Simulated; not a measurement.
## SiPb (model cell, started as rocksalt type): from the cell to its phonons

Symmetry: Fm-3m, No. 225, cubic system. The conventional cell has a = 5.718 Å, b = 5.718 Å, c = 5.718 Å, α = 90.00°, β = 90.00°, γ = 90.00°. Nearest to Pb lie 6 Si at 2.86 Å. Nearest to Si lie 6 Pb at 2.86 Å. Farther neighbours are not listed.

```xyz
2
Lattice="0.0000 2.8591 2.8591 2.8591 0.0000 2.8591 2.8591 2.8591 0.0000" Properties=species:S:1:pos:R:3 pbc="T T T"
Pb    0.0000    0.0000    0.0000
Si    2.8591    2.8591    2.8591
```

```
method                                                  : DFT LDA, scalar-relativistic, plane waves, PAW
program                                                 : unnamed code
settings of one run                                     : cutoff 420 eV, 12×12×12 k-mesh, 4×4×4 q-mesh, Methfessel-Paxton occupations, smearing width 0.15 eV
cost                                                    : 5 runs, 9.1 min in all on 4 threads of Arm Neoverse N1, shared host (the runs of this entry)
notes                                                   : The structure was built from a prototype and need not be the compound’s stable phase. The program’s warnings: vibrations at or below zero. With no gap, or one that is small against the smearing, the frequencies hang on the k mesh and the smearing, most of all near Kohn anomalies. Spin-orbit coupling is left out, which can matter for the heavy elements here. The starting cell was built on a prototype and not taken from a measurement, so the phase need not exist. These are harmonic frequencies at zero temperature: anharmonic shifts, linewidths and thermal expansion are left out.
space group after relaxation (within 0.01 Å)            : Fm-3m
volume per atom                                         : 23.4 Å³
electronic character                                    : no gap on this mesh
highest optical mode at the zone centre (no LO-TO term) : 195 cm⁻¹
lowest optical zone-centre mode                         : 195 cm⁻¹
lowest mode on the q mesh (acoustic modes at Γ apart)   : 10.2 cm⁻¹
highest frequency on the path or at a solved wavevector : 219 cm⁻¹
imaginary modes on the 4×4×4 q mesh                     : none
```

The structure is a minimum as far as tested: no mode is imaginary at the 8 irreducible wavevectors of the 4×4×4 mesh, and the softest away from the acoustic zeros lies at 10 cm⁻¹. The optical modes at Γ form one degenerate level at 195 cm⁻¹.

[Logs are printed without paths, hosts, clocks, repeated set-up lines and the standing remarks that a program may print on its own settings, such as how far it seeks lower states.]

[Hosts, paths, dates, database ids (printed as entryN), source tags and the programs' standing remarks are cut or masked in the printed files.]
